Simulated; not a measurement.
# Molecular dynamics of rock-salt CaO, displaced supercell (64 atoms)

Aim: follow rock-salt CaO, displaced supercell (64 atoms) for a short time with forces from DFT, then look at structure and electrons in the last frame.

Main program and level: unnamed code; Kohn-Sham DFT, LDA, PAW (set soft_2), plane waves.

Report form: the programs' logs are mostly left out.

### Step 1. The structure

The cell holds 64 atoms: 32 Ca and 32 O. Its edges and angles: a = 9.622 Å, b = 9.622 Å, c = 9.622 Å, α = 90.0°, β = 90.0°, γ = 90.0°. It derives from CaO (rock-salt), repeated 2×2×2. Rock-salt CaO (a = 4.811 Å), 2 x 2 x 2 conventional cells; every coordinate displaced by a Gaussian of 0.05 Å.

Limits known from the start: Sampling is at Γ alone, for a cell whose shortest periodic width is 10 Å.

### Step 2. Single point at the start

A single point comes first, to see the forces before anything moves.

input.yaml reads:

```yaml
crystal:
  lattice:
    - [9.622, 0.0, 0.0]
    - [0.0, 9.622, 0.0]
    - [0.0, 0.0, 9.622]
  atoms:
    - { symbol: Ca, position: [0.00189, 0.00183, 0.00555] }
    - { symbol: O, position: [0.25333, 0.99435, 0.00183] }
    - { symbol: Ca, position: [0.00163, 0.23763, 0.24385] }
    - { symbol: O, position: [0.2419, 0.24336, 0.2458] }
    - { symbol: Ca, position: [0.25493, 0.00234, 0.24927] }
    - { symbol: O, position: [0.00213, 0.00122, 0.2513] }
    - { symbol: Ca, position: [0.25117, 0.24953, 0.99743] }
    - { symbol: O, position: [0.00072, 0.25071, 0.00036] }
[... 52 atom lines left out ...]
    - { symbol: Ca, position: [0.74813, 0.50355, 0.75223] }
    - { symbol: O, position: [0.50221, 0.49394, 0.74628] }
    - { symbol: Ca, position: [0.74586, 0.7497, 0.50566] }
    - { symbol: O, position: [0.50702, 0.74577, 0.50531] }
kpoints:
  mp_grid: { grid: [1, 1, 1] }
hamiltonian:
  xc: lda
scf:
  occupations: { method: fixed }
output:
  forces: true
```

Launch:

```
dft run input.yaml --threads 4 --pin off --max-ram 8192MiB --backend cpu --events-out ev --progress --plain --runs-dir out
```

It took 5.5 s on 4 threads of Arm Neoverse V2, shared host; peak memory 1 GiB.

Numbers from this run:

```
free energy            : -74606.9379 eV
free energy per atom   : -1165.7334 eV/atom
SCF cycles             : 9
r.m.s. force component : 0.3858 eV/Å
longest force          : 1.326 eV/Å
Fermi energy           : 7.417 eV
```

The r.m.s. force component of 0.39 eV/Å sets the starting point.

Length of the force by element:

```csv
element,coordination,atoms,mean length of the force (eV/Å),spread,least,most
Ca,all,32,0.681,0.331,0.0893,1.33
O,all,32,0.515,0.234,0.132,1.04
```

### Step 3. Dynamics at 300 K

A Nosé–Hoover thermostat steers the temperature while disturbing the dynamics little. The time step is 1.0 fs.

input.yaml: that of step 2 with these lines changed.

```diff
@@ -15 +15,8 @@
   forces: true
+md:
+  timestep: 1.0
+  n_steps: 610
+  ensemble: nvt_nose_hoover
+  temperature: 300
+  initial_velocities: maxwell_boltzmann
+  seed: 890
```

Elapsed: 25 min, on 4 threads; peak memory 1.1 GiB.

The program notes that it switched symmetry off.

The trajectory, sampled:

```csv
time (fs),T (K),potential (meV/atom),conserved (meV/atom)
0.0,300,0.0,0.00
41.0,179,15.7,0.01
81.0,266,7.9,0.00
122.0,257,13.2,0.01
163.0,275,13.5,0.01
203.0,301,12.4,0.01
244.0,306,13.8,0.01
285.0,315,14.6,0.01
325.0,334,14.2,0.01
366.0,326,16.9,0.01
407.0,315,19.3,0.01
447.0,330,17.9,0.01
488.0,331,17.3,0.01
529.0,321,16.9,0.01
569.0,328,12.4,0.01
610.0,299,12.4,0.01
```

Mean square displacement from the first frame to the last: Ca 0.013 Å², O 0.020 Å².

Mean square displacement against time lag:

```csv
time lag (fs),Ca (Å²),O (Å²)
1,2.0e-5,4.0e-5
13,0.00320,0.00647
26,0.0117,0.0219
39,0.0230,0.0376
64,0.0419,0.0469
77,0.0467,0.0414
89,0.0472,0.0340
102,0.0441,0.0260
115,0.0381,0.0197
127,0.0314,0.0171
140,0.0246,0.0190
165,0.0172,0.0323
178,0.0170,0.0372
191,0.0187,0.0365
203,0.0213,0.0319
216,0.0243,0.0260
229,0.0269,0.0225
241,0.0286,0.0224
267,0.0295,0.0264
279,0.0291,0.0279
292,0.0286,0.0293
305,0.0280,0.0306
```

Over the second half of 610 fs the temperature averages 309 K with swings of 26 K r.m.s. The conserved energy stays within 0.021 meV/atom, peak to peak. From first frame to last O has the largest mean square displacement, 0.020 Å² at the end; the farthest move is 0.30 Å. Over this window the atoms only vibrate about their places. The run spans 0.61 ps, too short for its means to be equilibrium values.

### Step 4. Local order late in the run

The g(r) is a mean over the second half; what follows it is taken at the last frame.

Bonds before and after, by the cutoffs listed below:

```csv
pair,bonds before,bonds after,mean before (Å),mean after (Å),spread before (Å),spread after (Å)
Ca-O,192,192,2.407,2.408,0.061,0.085
```

Density 3.34 g/cm³, 13.92 Å³ an atom.

Mean of 14 frames. g(r), total and by pair (bins of 0.1 Å):

```csv
r (Å),total,Ca-Ca,Ca-O,O-O
2.05,0.00,0.00,0.00,0.00
2.15,0.14,0.00,0.27,0.00
2.25,1.57,0.00,3.14,0.00
2.35,4.21,0.00,8.41,0.00
2.45,3.74,0.00,7.47,0.00
2.55,1.55,0.00,3.10,0.00
2.65,0.29,0.00,0.58,0.00
2.75,0.02,0.00,0.04,0.00
2.85,0.00,0.00,0.00,0.00
2.95,0.00,0.00,0.00,0.00
3.05,0.01,0.02,0.00,0.00
3.15,0.13,0.30,0.00,0.21
3.25,1.42,2.86,0.00,2.82
3.35,4.28,8.46,0.00,8.65
3.45,4.08,8.12,0.00,8.19
3.55,1.42,2.84,0.00,2.83
3.65,0.16,0.36,0.00,0.28
3.75,0.01,0.02,0.00,0.01
3.85,0.02,0.00,0.05,0.00
3.95,0.27,0.00,0.55,0.00
4.05,1.05,0.00,2.10,0.00
4.15,1.94,0.00,3.89,0.00
4.25,1.34,0.00,2.68,0.00
4.35,0.42,0.00,0.85,0.00
4.45,0.05,0.00,0.10,0.00
4.55,0.04,0.06,0.01,0.07
4.65,0.33,0.68,0.00,0.64
4.75,0.95,1.89,0.00,1.92
4.85,1.09,2.18,0.00,2.18
4.95,0.41,0.80,0.00,0.85
5.05,0.08,0.14,0.04,0.09
5.15,0.36,0.00,0.71,0.00
5.25,1.72,0.00,3.44,0.00
5.35,3.32,0.00,6.64,0.00
5.45,2.73,0.00,5.45,0.00
5.55,0.93,0.03,1.84,0.02
5.65,0.33,0.41,0.25,0.41
5.75,1.17,2.31,0.01,2.37
5.85,2.74,5.57,0.00,5.40
5.95,2.50,4.91,0.00,5.11
6.05,0.89,1.81,0.00,1.76
6.15,0.13,0.28,0.00,0.23
6.25,0.01,0.01,0.00,0.02
6.35,0.00,0.00,0.00,0.00
```

Bonds by pair of elements; cutoffs follow the first minimum of g(r), held within bounds set by covalent radii, and pairs that aren't listed don't count as bonded:

```csv
pair A-B,cutoff (Å),bonds,mean length (Å),spread (Å),shortest (Å),B about A,A about B
Ca-O,3.02,192,2.41,0.085,2.17,6,6
```

How many atoms have how many bonded neighbours:

```csv
element,mean,6
Ca,6,32
O,6,32
```

Bond angles (no mean is given where the spread exceeds 20°):

```csv
angle,count,mean (°),spread (°)
Ca-O-Ca,480,-,-
O-Ca-O,480,-,-
```

First main peaks of g(r), for some of the pairs, lie near 3.41 Å (Ca-Ca), 2.39 Å (Ca-O) and 3.39 Å (O-O). With the cutoffs above, all Ca atoms have 6 and all O atoms have 6 bonded neighbours.

### Step 5. Single point at the last frame

The last frame is solved again with fuller output, to read the electronic structure of a thermally displaced geometry.

input.yaml reads:

```yaml
crystal:
  lattice:
    - [9.622, 0.0, 0.0]
    - [0.0, 9.622, 0.0]
    - [0.0, 0.0, 9.622]
  atoms:
    - { symbol: Ca, position: [0.98955, 0.00265, 0.00513] }
    - { symbol: O, position: [0.25348, 0.9908, 0.00329] }
    - { symbol: Ca, position: [0.00484, 0.24232, 0.24611] }
    - { symbol: O, position: [0.26222, 0.26313, 0.25572] }
    [... 54 atom lines left out ...]
    - { symbol: Ca, position: [0.49998, 0.75202, 0.75511] }
    - { symbol: O, position: [0.74468, 0.75994, 0.74818] }
    - { symbol: Ca, position: [0.7375, 0.50679, 0.74066] }
    - { symbol: O, position: [0.50213, 0.50453, 0.74993] }
    - { symbol: Ca, position: [0.75607, 0.7521, 0.48848] }
    - { symbol: O, position: [0.50167, 0.75325, 0.49418] }
kpoints:
  mp_grid: { grid: [1, 1, 1] }
hamiltonian:
  xc: lda
scf:
  occupations: { method: fixed }
output:
  forces: true
  stress: true
  populations: true
  dos:
    method: { smearing: { sigma: 0.1 } }
    de: 0.1
    projected: { site_lists: { Ca: [Ca], O: [O] } }
  eigenvalues: true
  write_density: true
  write_potential: true
  volumetric_format: npy
```

It took 8.8 s on 4 threads; peak memory 1.1 GiB; 33 s of CPU time.

The run gave:

* free energy: -74606.1428 eV
* free energy per atom: -1165.7210 eV/atom
* SCF cycles: 9
* pressure: -5.163 GPa
* r.m.s. force component: 0.4219 eV/Å
* longest force: 1.63 eV/Å
* Fermi energy: 7.4 eV
* gap (highest filled to lowest empty level): 3.334 eV
* spilling of the projection: 0.02058

Length of the force by element:

```csv
element,coordination,atoms,mean length of the force (eV/Å),spread,least,most
Ca,all,32,0.710,0.308,0.154,1.63
O,all,32,0.615,0.301,0.0952,1.40
```

Density of states as counts of states in windows of 1 eV (from the Fermi level), total and the larger projections:

```csv
from (eV),to (eV),total,O p,Ca s,O s,Ca p
-18,-17,3.0,0.0,0.0,0.0,2.9
-17,-16,0.0,0.0,0.0,0.0,0.0
-16,-15,7.7,0.0,0.8,6.7,0.2
-15,-14,52.9,0.0,2.5,43.9,6.2
-14,-13,3.4,0.0,0.0,2.9,0.5
-13,-4,0.0,0.0,0.0,0.0,0.0
-4,-3,0.3,0.2,0.1,0.0,0.0
-3,-2,32.4,25.6,5.1,0.2,0.1
-2,-1,99.4,89.7,1.9,0.2,1.2
-1,0,58.7,55.4,0.1,0.0,0.8
0,1,1.2,1.2,0.0,0.0,0.0
1,3,0.0,0.0,0.0,0.0,0.0
3,4,6.0,0.0,0.0,0.0,0.0
4,5,14.0,0.1,1.4,0.6,0.0
```

With fixed occupations the program's Fermi level is the highest filled level; weight inside the gap is the broadening of levels at its edges.

Between -26 and -18 eV lie 189 more states.

The stored curve holds about 448 of the 512 electrons; the rest, give or take the few that broadening carries across the Fermi level, lie in deeper levels below its range.

The levels nearest the highest filled one (over half full), pooled over k-points and spins:

```csv
level less the highest filled one (eV),occupation
-0.254,2
-0.251,2
-0.240,2
-0.0532,2
-0.0172,2
0,2
3.33,0
3.35,0
3.36,0
4.29,0
4.32,0
4.36,0
```

Electrostatic potential energy in the ac plane at fractional y = 0.000, with atoms of Ca and O within 0.2 Å of it. With pseudopotentials it is smooth inside the atoms' cores, unlike the true potential.

Ten even steps from '_' (-55 eV) to '@' (12 eV), each cell a mean:
```
..==##@@@@##==--**@@@@##==....==%%@@%%++--++@@@@##==..
**##@@@@@@@@%%%%@@@@@@@@##****##@@@@@@@@%%@@@@@@@@##**
@@@@@@@@@@@@@@@@@@@@@@@@@@@@@@@@@@@@@@@@@@@@@@@@@@@@@@
@@@@@@@@@@%%####%%@@@@@@@@@@@@@@@@@@%%%%####%%@@@@@@@@
==##@@@@%%++::::++%%@@@@##++**@@@@@@##==::--##@@@@%%++
..==@@@@##--____::##@@@@==..::##@@%%++..____++%%@@**::
--**@@@@%%==..__--##@@@@++--==%%@@%%**::__..**%%@@%%==
%%@@@@@@@@##++++##%%@@@@@@%%%%@@@@@@%%**++**%%@@@@@@%%
@@@@@@@@@@@@@@@@@@@@@@@@@@@@@@@@@@@@@@@@%%@@@@@@@@@@@@
%%%%@@@@@@@@@@%%@@@@@@@@%%%%%%%%@@@@@@@@@@@@@@@@@@@@%%
--++##@@@@%%====**@@@@%%**====**%%@@@@##++**@@@@@@##==
__..++%%@@##::..==@@@@##--____--##@@%%==..--##@@%%++..
__..++%%@@%%++==**@@@@##--____--##@@@@++::--%%@@%%++..
==++##@@@@@@@@@@@@@@@@%%**====**%%@@@@%%##%%@@@@@@##++
%%%%@@@@@@@@@@@@@@@@@@@@@@%%%%%%@@@@@@@@@@@@@@@@@@@@%%
@@@@@@@@@@%%%%##%%@@@@@@@@@@@@@@@@@@%%##**##%%@@@@@@@@
++##@@@@%%**--::==##@@@@##==++%%@@@@**--..--**@@@@@@**
..++@@@@%%==____..**@@@@==..::**@@%%++..____++%%@@**::
--**@@@@%%++..__::**@@@@**--==##@@@@**::__::**%%@@##==
%%@@@@@@@@##++==**%%@@@@@@%%%%@@@@@@%%**++**%%@@@@@@%%
@@@@@@@@@@@@%%%%@@@@@@@@@@@@@@@@@@@@@@@@@@@@@@@@@@@@@@
##%%@@@@@@@@@@@@@@@@@@@@%%####%%@@@@@@@@@@@@@@@@@@%%##
::++%%@@@@%%++++##@@@@%%==::::++%%@@@@++==**@@@@%%++::
__--##@@@@**::..++@@@@##::____--##@@##--__--%%@@##::__
```
Columns run along a (9.6 Å; values clipped at the 3rd and 97th percentile), rows up along c (9.6 Å). Atoms in or near the plane, at fractional coordinates: Ca at (0.99, 0.01), O at (0.25, 0.00), Ca at (0.26, 0.25), O at (0.00, 0.25), Ca at (0.01, 0.49), O at (0.26, 0.51), Ca at (0.25, 0.75), O at (0.00, 0.75), Ca at (0.51, 0.01), O at (0.75, 0.01), Ca at (0.75, 0.26), O at (0.50, 0.25), Ca at (0.51, 0.49), O at (0.76, 0.50) and more.

Valence density in the ac plane at fractional y = 0.000, with atoms of Ca and O within 0.2 Å of it. It is the smooth field of the valence electrons, not physical close to the nuclei.

Ten even steps from '_' (0.1 e/Å³) to '@' (7.1 e/Å³), each cell a mean:
```
**--______..++**::______--****::____..==**--______--**
..__________....__________....__________..__________..
______________________________________________________
________________________________________..____________
==::______::====::______::==--..____..--++--..____..--
@@==..____==%%%%==..__..++@@##::____::**@@##::____::##
**--______--**##--______--**++..____..++##++..____..++
..__________::::..________....________..::..________..
______________________________________________________
____________....______________________________________
==::______..==++::______..----..______..--::________::
%%**::____::##@@==..____==##%%==____..==@@##::____::**
%%++..____..==++::______==####==____..==##++..____::**
--::__________..________..----..______..::..________::
______________________________________________________
________________________________________..____________
==..______..--==::______::====..____..==++==..____..--
@@==______::##%%**..____==@@%%::____::**@@##::____::##
**--______::**##++..____--**++..____..==##++..____..++
..__________::::..________....________..::..________..
______________________________________________________
..________________________....______________________..
++::______..--==..______::++++::____..--++--______::++
%%==..____::%%%%==____..==%%%%==____..**@@**..__..==%%
```
Columns run along a (9.6 Å), rows up along c (9.6 Å). Atoms in or near the plane, at fractional coordinates: Ca at (0.99, 0.01), O at (0.25, 0.00), Ca at (0.26, 0.25), O at (0.00, 0.25), Ca at (0.01, 0.49), O at (0.26, 0.51), Ca at (0.25, 0.75), O at (0.00, 0.75), Ca at (0.51, 0.01), O at (0.75, 0.01), Ca at (0.75, 0.26), O at (0.50, 0.25), Ca at (0.51, 0.49), O at (0.76, 0.50) and more.

Local excerpt of 10 atoms (numbers count through the whole input) about Ca35, which bears the longest force; x, y, z are measured from there.

```csv
atom,x,y,z,distance (Å),bonds,Fx,Fy,Fz (eV/Å)
Ca35,0.00,0.00,0.00,0.00,6,1.25,-0.24,-1.02
O4,-2.17,0.07,-0.06,2.17,6,-1.22,-0.69,0.00
O54,0.24,2.27,-0.12,2.29,6,-0.54,0.52,0.26
O48,0.15,-0.20,2.31,2.32,6,0.02,0.78,0.20
O40,0.02,-0.05,-2.32,2.32,6,0.55,-0.23,-0.92
O38,0.14,-2.45,-0.07,2.45,6,-0.10,-0.27,-0.29
O36,2.58,-0.10,-0.11,2.58,6,0.12,0.00,0.07
Ca15,-2.29,-0.15,2.26,3.22,6,0.48,0.36,0.58
Ca57,0.21,2.33,2.27,3.26,6,-0.51,0.39,-0.16
Ca5,-2.17,-2.48,-0.15,3.30,6,-0.47,-0.42,-0.16
```

The column of bonds counts only the pairs Ca-O within 3.02 Å; other neighbours, such as metal atoms beside each other in a compound, aren't counted, and periodic images can show an atom twice.

### Step 6. Results

* mean temperature, second half: 309 K
* temperature swing, second half: 26.4 K
* slope of the conserved energy against time, by least squares: 0.0187 meV/atom/ps
* free energy per atom: -1165.7210 eV/atom
* density: 3.345 g/cm³
* pressure: -5.163 GPa
* r.m.s. force component: 0.4219 eV/Å
* gap (highest filled to lowest empty level): 3.334 eV
* wall time of the 3 DFT runs: 25 min

What this shows: Over the second half of 610 fs the temperature averages 309 K with swings of 26 K r.m.s. The conserved energy stays within 0.021 meV/atom, peak to peak. The run spans 0.61 ps, too short for its means to be equilibrium values. With the cutoffs above, all Ca atoms have 6 and all O atoms have 6 bonded neighbours. Between filled and empty levels lie 3.33 eV at Γ alone; the mesh holds the band edges only if they fold onto it, so the gap at this level can be narrower or closed, while local or semilocal functionals tend to narrow gaps against experiment.

**Limits.** The pressure of -5.2 GPa is that of one thermal frame at a volume set beforehand, without the kinetic term.

[Logs are printed without paths, hosts, clocks, repeated set-up lines and the standing remarks that a program may print on its own settings, such as how far it seeks lower states.]

[Hosts, paths, dates, database ids (printed as entryN), source tags and the programs' standing remarks are cut or masked in the printed files.]
